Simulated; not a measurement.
# CdSe (P6_3mc): Se_i (6-fold void), q = −2

Aim: the structure, spin and electronic states of Se_i (6-fold void) in CdSe (P6_3mc) with charge −2. The model is a cell of 72 host atoms with 1 Se put in.

Calculated with an electronic-structure code; plane-wave PAW DFT, r2SCAN and PBEsol; relaxation and single points of a defect supercell at fixed charge in a uniform background.

## 1. The starting structure

The cell holds 73 atoms: 36 Cd and 37 Se. Cell: a = 13.023 Å, b = 13.023 Å, c = 14.159 Å, α = 90.0°, β = 90.0°, γ = 120.0°. It derives from CdSe (space group P6_3mc). Nearest the centre at fractional (0.667, 0.667, 0.344): Se73 at 0.00 Å, Cd66 at 2.84 Å, Se68 at 2.84 Å, Se44 at 2.84 Å, Cd42 at 2.84 Å, Cd34 at 2.84 Å, Se36 at 2.84 Å, Se67 at 3.34 Å. The cell carries charge −2.

As a file:

```xyz
73
Lattice="13.0227 0.0000 0.0000 -6.5113 11.2780 0.0000 0.0000 0.0000 14.1593" Properties=species:S:1:pos:R:3 pbc="T T T"
Cd    0.0000    2.5062    0.0004
Cd    2.1704    1.2531    3.5402
Se    0.0000    2.5062    2.6615
Se    2.1704    1.2531    6.2014
Cd    0.0000    2.5062    7.0801
Cd    2.1704    1.2531   10.6199
Se    0.0000    2.5062    9.7412
Se    2.1704    1.2531   13.2810
Cd   -2.1704    6.2655    0.0004
Cd    0.0000    5.0124    3.5402
Se   -2.1704    6.2655    2.6615
Se    0.0000    5.0124    6.2014
Cd   -2.1704    6.2655    7.0801
Cd    0.0000    5.0124   10.6199
Se   -2.1704    6.2655    9.7412
Se    0.0000    5.0124   13.2810
Cd   -4.3409   10.0249    0.0004
Cd   -2.1704    8.7718    3.5402
Se   -4.3409   10.0249    2.6615
Se   -2.1704    8.7718    6.2014
Cd   -4.3409   10.0249    7.0801
Cd   -2.1704    8.7718   10.6199
Se   -4.3409   10.0249    9.7412
Se   -2.1704    8.7718   13.2810
Cd    4.3409    2.5062    0.0004
Cd    6.5113    1.2531    3.5402
Se    4.3409    2.5062    2.6615
Se    6.5113    1.2531    6.2014
Cd    4.3409    2.5062    7.0801
Cd    6.5113    1.2531   10.6199
Se    4.3409    2.5062    9.7412
Se    6.5113    1.2531   13.2810
Cd    2.1704    6.2655    0.0004
Cd    4.3409    5.0124    3.5402
Se    2.1704    6.2655    2.6615
Se    4.3409    5.0124    6.2014
Cd    2.1704    6.2655    7.0801
Cd    4.3409    5.0124   10.6199
Se    2.1704    6.2655    9.7412
Se    4.3409    5.0124   13.2810
Cd    0.0000   10.0249    0.0004
Cd    2.1704    8.7718    3.5402
Se    0.0000   10.0249    2.6615
Se    2.1704    8.7718    6.2014
Cd    0.0000   10.0249    7.0801
Cd    2.1704    8.7718   10.6199
Se    0.0000   10.0249    9.7412
Se    2.1704    8.7718   13.2810
Cd    8.6818    2.5062    0.0004
Cd   10.8522    1.2531    3.5402
Se    8.6818    2.5062    2.6615
Se   10.8522    1.2531    6.2014
Cd    8.6818    2.5062    7.0801
Cd   10.8522    1.2531   10.6199
Se    8.6818    2.5062    9.7412
Se   10.8522    1.2531   13.2810
Cd    6.5113    6.2655    0.0004
Cd    8.6818    5.0124    3.5402
Se    6.5113    6.2655    2.6615
Se    8.6818    5.0124    6.2014
Cd    6.5113    6.2655    7.0801
Cd    8.6818    5.0124   10.6199
Se    6.5113    6.2655    9.7412
Se    8.6818    5.0124   13.2810
Cd    4.3409   10.0249    0.0004
Cd    6.5113    8.7718    3.5402
Se    4.3409   10.0249    2.6615
Se    6.5113    8.7718    6.2014
Cd    4.3409   10.0249    7.0801
Cd    6.5113    8.7718   10.6199
Se    4.3409   10.0249    9.7412
Se    6.5113    8.7718   13.2810
Se    4.3409    7.5187    4.8708
```

The host's dielectric constants go in as inputs: (8.02, 8.02, 8.09) for the electrons alone, (11.43, 11.43, 12.09) with the ions, computed on the host (DFPT, PBEsol, on the r2SCAN cell), and a cell off the functional's own equilibrium shifts the ionic part.

The cell's shortest repeat is 13.0 Å.

## 2. Relaxing the atoms, r2SCAN

Random displacements of about 0.05 Å break the site symmetry at the start, so that the relaxation can reach a distorted minimum if there is one. Forces are taken at one point at (¼, ¼, ¼). The cell holds 2 electrons more than the neutral one, with a uniform background that keeps it neutral on the whole.

The input, qm2.relax/input.yaml:

```yaml
crystal:
  lattice:
    - [4.34089839, 0.0, 0.0]
    - [-2.17044919, 3.75932828, 0.0]
    - [0.0, 0.0, 7.07966347]
  atoms:
    - { symbol: Cd, position: [0.33333333, 0.66666667, 5.722e-05] }
    - { symbol: Cd, position: [0.66666667, 0.33333333, 0.50005722] }
    - { symbol: Se, position: [0.33333333, 0.66666667, 0.37594278] }
    - { symbol: Se, position: [0.66666667, 0.33333333, 0.87594278] }
  supercell: [3, 3, 2]
  defects:
    - { interstitial: { symbol: Se, position: [0.666667, 0.666667, 0.344] } }
total_charge: -2
basis:
  ecutwfc: 500
  xc_grid: 2
hamiltonian:
  xc: r2scan
  pseudopotentials: { kind: paw, paw: { folder: soft_1 } }
kpoints:
  mp_grid: { grid: [1, 1, 1], shift: [0.25, 0.25, 0.25] }
scf:
  occupations: { method: fixed }
  max_iter: 80
output:
  forces: true
  charged_corrections:
    epsilon: [8.02, 8.02, 8.09]
    static_epsilon: [11.43, 11.43, 12.09]
relax:
  f_tol: 0.02
  max_steps: 80
  random_displacement: { amplitude: 0.05, seed: 6053 }
checkpoint:
  write: "../qm2.relax.run"
  compress: false
  write_wavefunctions: true
  write_every: 100000
```

The run is started by

```
$ dft run input.yaml --threads 32 --pin off --max-ram 56524MiB --backend cuda --events-out ev --progress --plain --runs-dir out --max-vram 78GiB
```

Numbers of over 12 decimals in the logs are rounded to 6 here.

The log of the run:

```text
[... repeated set-up lines and file paths are left out, and long positions are rounded to six places ...]
Engine: dft, aarch64-unknown-linux-gnu
Pseudopotentials: kind: paw
Pseudopotential: Cd, paw, valence charge 20, recommended cutoff 500 eV (meta_gga), soft_1/Cd.paw
Pseudopotential: Se, paw, valence charge 16, recommended cutoff 500 eV (meta_gga), soft_1/Se.paw
Functional definition: r2SCAN
  parameter k0 = 0.174
  parameter k1 = 0.065
  parameter a1 = 4.9479
  exchange = r2scan_x(k0 = k0, k1 = k1, a1 = a1)
  correlation = r2scan_c
[...]
Crystal: 73 atoms, lattice volume = 2079.577 Å³
Basis set: ecut = 500 eV, 52785 PW (Γ), exchange–correlation on 192×192×216 points (8 copies of the dense FFT grid, shifted against one another)
Bands: 789, of which v1, the nominal top of the filled ones, is band 657 counted from 1 (656 counted from 0)
Symmetry: 1 space group operations
k-points: 1
Non-local potential: Cd, projectors of the file, l = 0: 3, l = 1: 2, l = 2: 2, l = 3: 1
Non-local potential: Se, projectors of the file, l = 0: 2, l = 1: 2, l = 2: 3, l = 3: 1
PAW form: soft (Blöchl's): semilocal exchange-correlation on the pseudo side does not see the compensation charge
PAW frozen core: Cd, regenerated for the run's functional (the file was generated under x = pbe(κ = 0.804, μ = 0.219515), c = pbe(β = 0.066725))
PAW frozen core: Se, regenerated for the run's functional (the file was generated under x = pbe(κ = 0.804, μ = 0.219515), c = pbe(β = 0.066725))
PAW one-centre angular grid: Cd, 590 points (default); XC on 160 Gauss nodes
PAW one-centre angular grid: Se, 590 points (default); XC on 160 Gauss nodes
Initial density: superposition of atomic densities (chi_scale 0.1, normalization cell, long waves kept (reshape's long-wave potential 0.22 eV rms))
Initial wavefunctions: pseudopotential atomic-orbital guess
[...]
Functional: x = r2scan, c = r2scan; τ floored in thin density (d = 2e-4 eV/Å³)
SCF iter   1: F=—  HF=-500396.693926 eV  |F-HF|=—  |Δ(HF+E_count)|=         —  Δρ=4.98e-2  dr2=4.98e1  dr2_τ=1.13e-1  ethr=3.10e-3  ⟨swp⟩=5.0  Hψ=2156  notcnv=0  defer=129
preconditioner: auto → Resta (q_TF=auto, 2.527 Å⁻¹)  ε∞=3.6  [insulator: Δε(μ)=0.212 eV  Ē_g=13.050 eV  n_scr=562 (ndim 8)  ℏωp=20.9 eV  f_vac=0.171  ε∞_Penn≈3.6]
SCF iter   2: F=—  HF=-500384.412500 eV  |F-HF|=—  |Δ(HF+E_count)|=    1.23e1  Δρ=2.15e-2  dr2=7.00e0  dr2_τ=4.57e-1  ethr=3.10e-3  ⟨swp⟩=2.0  Hψ=1171  notcnv=0  defer=129
[...]
SCF iter   9: F=-500383.244392 eV  HF=-500383.244393 eV  |F-HF|=1.10e-6  |Δ(HF+E_count)|=   2.13e-5  Δρ=9.04e-6  dr2=2.56e-6  dr2_τ=9.59e-8  ethr=7.61e-10  ⟨swp⟩=4.0  Hψ=2110  notcnv=0
SCF 1 converged in 9 iterations: F = -500383.244392 eV  dr2 = 2.56e-6
  greatest PAW one-centre occupation: 1.002 electrons in one spin orbital (limit 2), on the Cd atom at site 44 (counted from 0), in its partial waves of l = 0
relax step   1: F+E_penalty+E_count = -500383.24439208 eV  Δ(F+E_penalty+E_count) = +0.000e0 eV  max|allowed force component| = 1.583e0 eV/Å  Δτ_max = 0.0000 Å  (9 SCF iters, dr2 threshold 1.00e-5 eV, accepted)
[... the SCF cycles and remarks between the steps are left out from here to the last step ...]
relax step   2: F+E_penalty+E_count = -500384.78397794 eV  Δ(F+E_penalty+E_count) = -1.540e0 eV  max|allowed force component| = 4.942e-1 eV/Å  Δτ_max = 0.1926 Å  (7 SCF iters, dr2 threshold 1.00e-4 eV, accepted)
relax step   3: F+E_penalty+E_count = -500385.46185089 eV  Δ(F+E_penalty+E_count) = -6.779e-1 eV  max|allowed force component| = 4.156e-1 eV/Å  Δτ_max = 0.1983 Å  (8 SCF iters, dr2 threshold 1.53e-5 eV, accepted)
relax step   4: F+E_penalty+E_count = -500385.63264892 eV  Δ(F+E_penalty+E_count) = -1.708e-1 eV  max|allowed force component| = 3.795e-1 eV/Å  Δτ_max = 0.1632 Å  (7 SCF iters, dr2 threshold 1.68e-5 eV, accepted)
relax step   5: F+E_penalty+E_count = -500385.65492753 eV  Δ(F+E_penalty+E_count) = -2.228e-2 eV  max|allowed force component| = 5.351e-2 eV/Å  Δτ_max = 0.1081 Å  (6 SCF iters, dr2 threshold 1.00e-4 eV, accepted)
relax step   6: F+E_penalty+E_count = -500385.65493005 eV  Δ(F+E_penalty+E_count) = -2.525e-6 eV  max|allowed force component| = 5.385e-2 eV/Å  Δτ_max = 0.0000 Å  (4 SCF iters, accepted)
relax step   7: F+E_penalty+E_count = -500385.65636459 eV  Δ(F+E_penalty+E_count) = -1.435e-3 eV  max|allowed force component| = 4.158e-2 eV/Å  Δτ_max = 0.0505 Å  (8 SCF iters, accepted)
relax step   8: F+E_penalty+E_count = -500385.65839202 eV  Δ(F+E_penalty+E_count) = -2.027e-3 eV  max|allowed force component| = 2.634e-2 eV/Å  Δτ_max = 0.0270 Å  (7 SCF iters, dr2 threshold 1.03e-6 eV, accepted)
[...]
SCF 9 converged in 8 iterations: F = -500385.658656 eV  dr2 = 2.62e-9
relax step   9: F+E_penalty+E_count = -500385.65865648 eV  Δ(F+E_penalty+E_count) = -2.645e-4 eV  max|allowed force component| = 6.165e-3 eV/Å  Δτ_max = 0.0098 Å  (8 SCF iters, accepted)
[...]
SCF 10 converged in 2 iterations: F = -500385.658656 eV  dr2 = 7.74e-10
[...]
SCF converged after 2 iterations
[...]
- { symbol: Cd, position: [0.104375, 0.886528, 0.005434] }
    - { symbol: Cd, position: [0.223708, 0.781040, 0.248842] }
    - { symbol: Se, position: [0.102404, 0.884082, 0.192446] }
    - { symbol: Se, position: [0.221921, 0.778539, 0.437745] }
    - { symbol: Cd, position: [0.129194, 0.897834, 0.515223] }
    - { symbol: Cd, position: [0.219644, 0.772129, 0.760869] }
    - { symbol: Se, position: [0.116792, 0.891290, 0.700817] }
    - { symbol: Se, position: [0.221070, 0.777480, 0.947296] }
    - { symbol: Cd, position: [0.446533, 0.228808, 0.005303] }
    - { symbol: Cd, position: [0.551932, 0.109502, 0.248895] }
    - { symbol: Se, position: [0.448561, 0.230417, 0.192340] }
    - { symbol: Se, position: [0.554555, 0.111274, 0.437797] }
    - { symbol: Cd, position: [0.434677, 0.203266, 0.515473] }
    - { symbol: Cd, position: [0.560830, 0.113270, 0.760849] }
    - { symbol: Se, position: [0.441406, 0.215915, 0.701015] }
    - { symbol: Se, position: [0.555560, 0.112005, 0.947271] }
    - { symbol: Cd, position: [0.439774, 0.554411, -0.010112] }
    - { symbol: Cd, position: [0.562374, 0.459371, 0.256116] }
    - { symbol: Se, position: [0.432921, 0.550001, 0.173414] }
    - { symbol: Se, position: [0.542084, 0.414419, 0.452121] }
    - { symbol: Cd, position: [0.464117, 0.566879, 0.484966] }
    - { symbol: Cd, position: [0.556922, 0.445686, 0.742873] }
    - { symbol: Se, position: [0.445417, 0.555212, 0.680035] }
    - { symbol: Se, position: [0.555106, 0.444805, 0.931878] }
    - { symbol: Cd, position: [0.446572, 0.886557, 0.004348] }
    - { symbol: Cd, position: [0.561857, 0.771573, 0.254008] }
    - { symbol: Se, position: [0.447406, 0.885813, 0.191575] }
    - { symbol: Se, position: [0.538633, 0.795450, 0.452461] }
    - { symbol: Cd, position: [0.432850, 0.900366, 0.516300] }
    - { symbol: Cd, position: [0.556721, 0.776246, 0.741673] }
    - { symbol: Se, position: [0.441264, 0.891616, 0.701665] }
    - { symbol: Se, position: [0.554862, 0.778324, 0.930784] }
    - { symbol: Cd, position: [0.780456, 0.223958, 0.001987] }
    - { symbol: Cd, position: [0.889262, 0.110377, 0.249339] }
    - { symbol: Se, position: [0.776752, 0.220935, 0.189247] }
    - { symbol: Se, position: [0.886290, 0.104970, 0.437353] }
    - { symbol: Cd, position: [0.777558, 0.220931, 0.494415] }
    - { symbol: Cd, position: [0.888964, 0.108986, 0.742175] }
    - { symbol: Se, position: [0.775699, 0.220153, 0.684571] }
    - { symbol: Se, position: [0.891050, 0.116169, 0.930420] }
    - { symbol: Cd, position: [0.778315, 0.554619, -0.007659] }
    - { symbol: Cd, position: [0.889385, 0.443404, 0.249140] }
    - { symbol: Se, position: [0.782803, 0.549547, 0.176411] }
    - { symbol: Se, position: [0.887771, 0.445105, 0.437333] }
    - { symbol: Cd, position: [0.770575, 0.561539, 0.489328] }
    - { symbol: Cd, position: [0.890088, 0.442965, 0.744305] }
    - { symbol: Se, position: [0.778721, 0.554007, 0.683055] }
    - { symbol: Se, position: [0.890341, 0.442663, 0.932412] }
    - { symbol: Cd, position: [0.778726, 0.893167, -0.009956] }
    - { symbol: Cd, position: [0.873248, 0.769831, 0.256184] }
    - { symbol: Se, position: [0.783482, 0.900017, 0.173594] }
    - { symbol: Se, position: [0.917882, 0.790093, 0.452014] }
    - { symbol: Cd, position: [0.766932, 0.869637, 0.485258] }
    - { symbol: Cd, position: [0.887087, 0.775702, 0.743033] }
    - { symbol: Se, position: [0.777923, 0.887590, 0.680258] }
    - { symbol: Se, position: [0.888317, 0.777841, 0.932015] }
    - { symbol: Se, position: [0.663760, 0.668609, 0.345491] }
```

The job ended after 22 s (1 × NVIDIA GB200 with 32 threads of Arm Neoverse V2, shared host; peak memory 3.9 GiB; 45 s of CPU time).

The steps of the relaxation:

```tsv
step	energy less that of the first step (eV)	largest force component (eV/Å)
1	0.0000	1.5827
2	-1.5396	0.4942
3	-2.2175	0.4156
4	-2.3883	0.3795
5	-2.4105	0.0535
6	-2.4105	0.0539
7	-2.4120	0.0416
8	-2.4140	0.0263
9	-2.4143	0.0062
```

The atoms that moved most (Å, from the sites as typed, ahead of the random displacement, the mean shift of all atoms taken out):

```tsv
atom	dx	dy	dz	length
Se44	-0.334	0.201	0.206	0.442
Se36	0.021	-0.337	0.202	0.393
Se68	0.298	0.141	0.200	0.386
Cd45	-0.225	0.132	0.232	0.349
Cd37	0.184	0.130	-0.212	0.309
Cd29	-0.003	-0.212	0.220	0.305
Cd69	-0.015	-0.215	-0.208	0.299
Cd21	0.178	0.103	0.216	0.299
```

The largest force component ends at 0.0062 eV/Å, within the tolerance of 0.02 eV/Å. The energy fell by 2.41 eV, counted from the randomly displaced start.

Neighbours of Se73 at the end:

```tsv
atom	distance (Å)
Cd42	2.649
Cd34	2.678
Cd66	2.680
Cd37	2.995
Cd69	3.010
Cd61	3.157
Se44	3.220
Se68	3.239
Se36	3.241
```

(Continued in part 2 of 2.)

[Logs are printed without paths, hosts, clocks, repeated set-up lines and the standing remarks that a program may print on its own settings, such as how far it seeks lower states.]

[Hosts, paths, dates, database ids (printed as entryN), source tags and the programs' standing remarks are cut or masked in the printed files.]

[A defect's name tells the site on which it was built; relaxed atoms can leave that site.]

[For some hosts the program warned that the k-mesh of the response run may be too coarse for force constants and the static dielectric constant; such warnings are not shown here.]
